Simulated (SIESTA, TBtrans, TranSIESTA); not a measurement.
# 2 W atoms in a Cr chain: electron transport, part 3 of 5

Wanted: T(E) and the current-voltage curve of 2 W atoms in a Cr chain. The current runs along the third cell vector; the first and last atoms are layers of the leads.

SIESTA 5.4.2, TranSIESTA 5.4.2 and TBtrans 5.4.2; LDA, numerical atomic orbitals (SZP), PseudoDojo norm-conserving files converted to PSML; Green functions with half-infinite leads (the session's first sound run).

So far. Step 2 (One principal layer of the lead): SIESTA lists orbital radii in bohr. The longest on the lead's atoms, 7.43 bohr, is 3.93 Å, so two such orbitals overlap up to 7.86 Å; the nearest atoms of layers two apart are 12.00 Å apart. The projectors of the pseudopotentials let the Hamiltonian reach a little farther than the overlap. Step 3 (Self-consistent junction, 0 V): The open region is not held to a fixed charge; it ends 0.0063 electron under neutrality, which is small.

**4. Transmission at zero bias**

This step: LDA, numerical atomic orbitals (SZP), PseudoDojo norm-conserving files converted to PSML; open system by non-equilibrium Green functions (TBtrans 5.4.2).

T(E) comes from the Green function of the saved Hamiltonian with both leads attached, energy by energy.

Input file TBT.fdf:

```
TS.Voltage 0 eV
%block TBT.k
  1 0 0 0.0
  0 1 0 0.0
  0 0 1 0.0
%endblock TBT.k
%block TBT.Contour.line
  from -2.0125 eV to 2.0125 eV
  delta 0.025 eV
  method mid-rule
%endblock TBT.Contour.line
TBT.T.Bulk true
TBT.DOS.Gf true
TBT.T.Eig 3
TBT.Elecs.Eta 0.0001 eV
TBT.DOS.A true
TBT.Current.Orb true
%include DEV.fdf
```

Started as:

```bash
OMP_NUM_THREADS=1 mpirun -n 4 tbtrans TBT.fdf > main.tbt0.out
```

Log:

```text
[set-up: chosen lines alone; mixer, timer, moment and ruler lines and repeats of a warning are left out throughout]
                           *  WELCOME TO TBtrans  *
reinit: Reading from file TBT.fdf
reinit: System Label: DEV
tbt: Number of transport k-points = 1
tbt: Electronic temperature (reference)             =  300.0000 K
tbt: No applied bias
tbt:           >> Electrodes <<
tbt: >> Left
tbt:   Chemical shift                               =    0.000000 eV
tbt:   Electronic temperature                       =  300.000000 K
tbt:   Electrode self-energy imaginary Eta          =  0.1000E-03 eV
tbt: >> Right
tbt:   Chemical shift                               =    0.000000 eV
tbt:   Electronic temperature                       =  300.000000 K
tbt:   Electrode self-energy imaginary Eta          =  0.1000E-03 eV
ts:              >> TBtrans contour <<
 Left principal cell is perfect!
 Right principal cell is perfect!
Region (6): [A]-device
  [ 5 -- 10 ]
  [ 1 -- 4 ]
  [ 5 -- 7 ]
  [ 11 -- 14 ]
  [ 8 -- 10 ]
Region (3): [TRI] device region
tbt: [memory] sum of electrode and sparse: 645.805 kB
tbt: Estimated file size of DEV.TBT_UP.nc: 2.929 MB
[...]
Currents (ensure entire Fermi function window):
Left -> Right, V [V] / I [A]:  0.00000     V /  0.00000     A
Left -> Right, V [V] / P [W]:  0.00000     V /  0.00000     W
[...]
tbt: Estimated file size of DEV.TBT_DN.nc: 2.929 MB
[...]
Currents (ensure entire Fermi function window):
Left -> Right, V [V] / I [A]:  0.00000     V /  0.00000     A
Left -> Right, V [V] / P [W]:  0.00000     V /  0.00000     W
```

Wall time 2.2 s (4 MPI ranks of Arm Neoverse V1, shared host); peak memory 0.19 GiB.

This step gave:

* transmission of spin up: 2.714
* transmission of spin down: 0.3392
* open channels, spin up: 2.998
* open channels, spin down: 0.9997
* conductance: 1.484 G₀
* thermopower: 4.967 μV/K

Each spin. Table of transmission by energy, zero at the Fermi level:

```
energy (eV)     up    down
     -2.000   3.26   0.992
     -1.900   3.57   0.993
     -1.800   3.68   0.996
     -1.700   3.75   0.999
     -1.600   3.82   1.000
     -1.500   3.87   0.999
     -1.400   3.91   0.997
     -1.300   3.94   0.992
     -1.200   3.94   0.983
     -1.100   3.94   0.970
     -1.000   3.99   0.949
     -0.900   4.24   0.919
     -0.800   4.75   0.874
     -0.775   4.80   0.859
     -0.700   3.91   0.805
     -0.600   3.51   0.700
     -0.500   3.42   0.544
     -0.400   3.32   0.329
     -0.300   3.18   0.102
     -0.200   2.95  1.3e-4
     -0.100   2.86   0.113
      0.000   2.71   0.339
      0.100   2.01   0.552
      0.175   2.53   0.676
      0.200   2.49   0.711
      0.300  0.799   0.822
      0.400  0.835   0.899
      0.500  0.836   0.951
      0.600  0.818   0.983
      0.700  0.785    2.80
      0.800  0.736    2.95
      0.900  0.670    3.63
      1.000   2.58    3.73
      1.025   2.56    3.73
      1.100   2.38    3.72
      1.200   2.07    3.70
      1.300   1.74    3.66
      1.400   1.41    3.62
      1.500   1.13    3.56
      1.600  0.902    3.47
      1.700  0.726    3.31
      1.800  0.596    3.02
      1.900  0.501    2.54
      2.000  0.431    2.01
```

Mulliken DOS an atom, spin up over height of the atomic layer and energy from the Fermi level.

Values in states/eV, 22 rows by 6 columns, each cell a mean:
```
0.33 0.56 0.43 0.43 0.56 0.33
0.42 0.62 0.45 0.45 0.62 0.42
0.50 0.69 0.48 0.48 0.69 0.50
0.56 0.73 0.48 0.48 0.73 0.56
0.60 0.76 0.47 0.47 0.76 0.60
0.73 0.90 0.50 0.50 0.90 0.73
0.09 0.18 0.11 0.11 0.18 0.09
0.09 0.18 0.10 0.10 0.18 0.09
0.09 0.19 0.11 0.11 0.19 0.09
0.24 0.41 0.25 0.25 0.41 0.24
1.03 1.74 1.04 1.04 1.74 1.03
0.58 0.80 0.42 0.42 0.80 0.58
0.75 0.68 0.36 0.36 0.68 0.75
0.90 0.69 0.37 0.37 0.69 0.90
2.31 1.65 0.45 0.45 1.65 2.31
3.48 5.21 0.93 0.93 5.21 3.49
1.70 3.50 0.67 0.67 3.50 1.70
4.33 2.36 0.51 0.51 2.36 4.33
3.44 1.42 0.45 0.45 1.42 3.45
0.93 1.06 0.47 0.47 1.06 0.93
1.01 1.16 0.55 0.55 1.16 1.01
1.25 1.44 0.74 0.74 1.44 1.25
```
Columns: height of the atomic layer (Å) from 10.8 to 22.4; rows upwards: energy from the Fermi level (eV) from -2 to 2.

Mulliken DOS an atom, spin down over height of the atomic layer and energy from the Fermi level.

Ten even steps from '0' (0.09 states/eV) to '9' (1.50 states/eV), each cell a mean:
```
795597
685586
664466
663366
762267
972279
961169
540045
000000
015510
010010
011110
021120
011110
000000
003300
000000
000000
000000
000000
000000
110011
```
Columns: height of the atomic layer (Å) from 10.8 to 22.4; rows upwards: energy from the Fermi level (eV) from -2 to 2.

Each spin. The open channels of the lead by energy, zero at the Fermi level:

```
energy (eV)     up   down
     -2.000   4.00  0.999
     -1.900   4.00  0.999
     -1.800   4.00  0.999
     -1.700   4.00  0.999
     -1.600   4.00  1.000
     -1.500   4.00  1.000
     -1.400   5.96  1.000
     -1.300   5.99  1.000
     -1.200   5.99  1.000
     -1.100   5.99  1.000
     -1.000   5.99  1.000
     -0.900   5.99  1.000
     -0.800   5.99  1.000
     -0.700   5.98  1.000
     -0.600   4.00  1.000
     -0.500   4.00  1.000
     -0.400   4.00  1.000
     -0.300   4.00  1.000
     -0.200   4.00  1.000
     -0.100   3.00  1.000
      0.000   3.00  1.000
      0.100   3.00  1.000
      0.200   3.00  1.000
      0.300  1.000  1.000
      0.400  1.000  1.000
      0.500  1.000  1.000
      0.600  1.000  1.000
      0.700  1.000   3.00
      0.800  1.000   3.00
      0.900  1.000   4.00
      1.000   3.00   4.00
      1.100   3.00   4.00
      1.200   3.00   4.00
      1.300   3.00   4.00
      1.400   3.00   4.00
      1.500   3.00   4.00
      1.600   3.00   4.00
      1.700   3.00   4.00
      1.800   3.00   4.00
      1.900   3.00   4.00
      2.000   3.00   4.00
```

The density of states has structure finer than the step of the table below, so its rows give means over 0.1 eV, whole bins alone (the curve runs from -2 to 2 eV). Peaks (eV: height): up -1.30: 16.2, -0.72: 27.3, 0.20: 11.3, 1.25: 31.1; down -0.88: 4.72, -0.40: 11.6, 0.30: 7.59, 0.88: 7.20.

Each spin; device region. Table of density of states by energy, zero at the Fermi level; means over each step; values in states/eV:

```
energy (eV)     up   down
       -1.9   6.48   1.43
       -1.8   5.67   1.18
       -1.7   5.25   1.04
       -1.6   5.00  0.949
       -1.5   4.81  0.889
       -1.4   8.96  0.847
       -1.3   16.0  0.820
       -1.2   14.6  0.806
       -1.1   12.4  0.804
       -1.0   11.4  0.814
       -0.9   14.2   1.81
       -0.8   21.5  0.887
       -0.7   17.0  0.957
       -0.6   4.08   1.07
       -0.5   3.97   1.23
       -0.4   3.84   3.99
       -0.3   3.68   1.64
       -0.2   3.28   1.70
       -0.1   3.41   1.56
        0.0   5.22   1.34
        0.1   8.39   1.14
        0.2   6.34   1.00
        0.3  1.000   2.60
        0.4  0.808  0.888
        0.5  0.749  0.895
        0.6  0.735   2.12
        0.7  0.743   4.91
        0.8  0.762   5.09
        0.9   1.48   6.68
        1.0   4.49   5.93
        1.1   3.70   5.49
        1.2   7.07   5.26
        1.3   7.04   5.15
        1.4   3.53   5.15
        1.5   3.42   5.26
        1.6   3.27   5.49
        1.7   3.09   5.90
        1.8   2.89   6.49
        1.9   2.70   7.04
```

The eigenchannel transmission by energy, zero at the Fermi level:

```
energy (eV)  channel 1 up  channel 2 up  channel 3 up  channel 1 down  channel 2 down  channel 3 down
     -2.000         0.896         0.812         0.812           0.992         1.1e-11               0
     -1.800         0.997         0.920         0.920           0.996         2.1e-12               0
     -1.600         1.000         0.984         0.984           1.000         1.4e-12               0
     -1.400         1.000         1.000         1.000           0.997         1.1e-12               0
     -1.200         0.990         0.982         0.982           0.983         1.1e-12               0
     -1.000         0.986         0.954         0.954           0.949         1.2e-12         1.4e-14
     -0.800         0.993         0.928         0.928           0.874         1.6e-12         5.9e-14
     -0.600         0.995         0.915         0.915           0.700         2.7e-12         5.5e-13
     -0.400         0.996         0.917         0.917           0.329          9.9e-8          9.9e-8
     -0.200         0.990         0.937         0.937          1.3e-4          3.5e-8         6.1e-12
      0.000         0.974         0.974         0.765           0.339         1.7e-11         8.9e-12
      0.200         0.922         0.922         0.644           0.711         4.5e-11         4.5e-11
      0.400         0.835        1.2e-8        1.2e-8           0.899          1.2e-9          1.2e-9
      0.600         0.818        4.9e-9        4.9e-9           0.983          5.5e-6          5.5e-6
      0.800         0.736        2.4e-8        2.4e-8           0.996           0.978           0.978
      1.000         0.997         0.997         0.586           0.990           0.990           0.938
      1.200         0.851         0.851         0.372           0.988           0.978           0.978
      1.400         0.629         0.629         0.157           0.997           0.946           0.946
      1.600         0.437         0.437        0.0276           1.000           0.876           0.876
      1.800         0.297         0.297        8.0e-4           0.999           0.690           0.666
      2.000         0.202         0.202        0.0276           0.996           0.644           0.185
```

The conductance is 1.48 G0. The largest eigenchannels at the Fermi level pass 0.97, 0.97, 0.77 and 0.34. By hand: With G0 = 2e²/h = 77.48 µS, G = 1.48 × 77.48 µS = 115 µS, a resistance of 8.70 kΩ. The shot noise follows from the channels: F = ΣT(1 − T)/ΣT = 0.454 / 3.05 = 0.15.

[end of part 3 of 5]

[Logs are printed without paths, hosts, clocks, repeated set-up lines and the standing remarks that a program may print on its own settings, such as how far it seeks lower states.]

[Hosts, paths, dates, database ids (printed as entryN), source tags and the programs' standing remarks are cut or masked in the printed files.]

[The hand estimate by Mott's formula is printed only where it lies within 25 % of the full integral.]
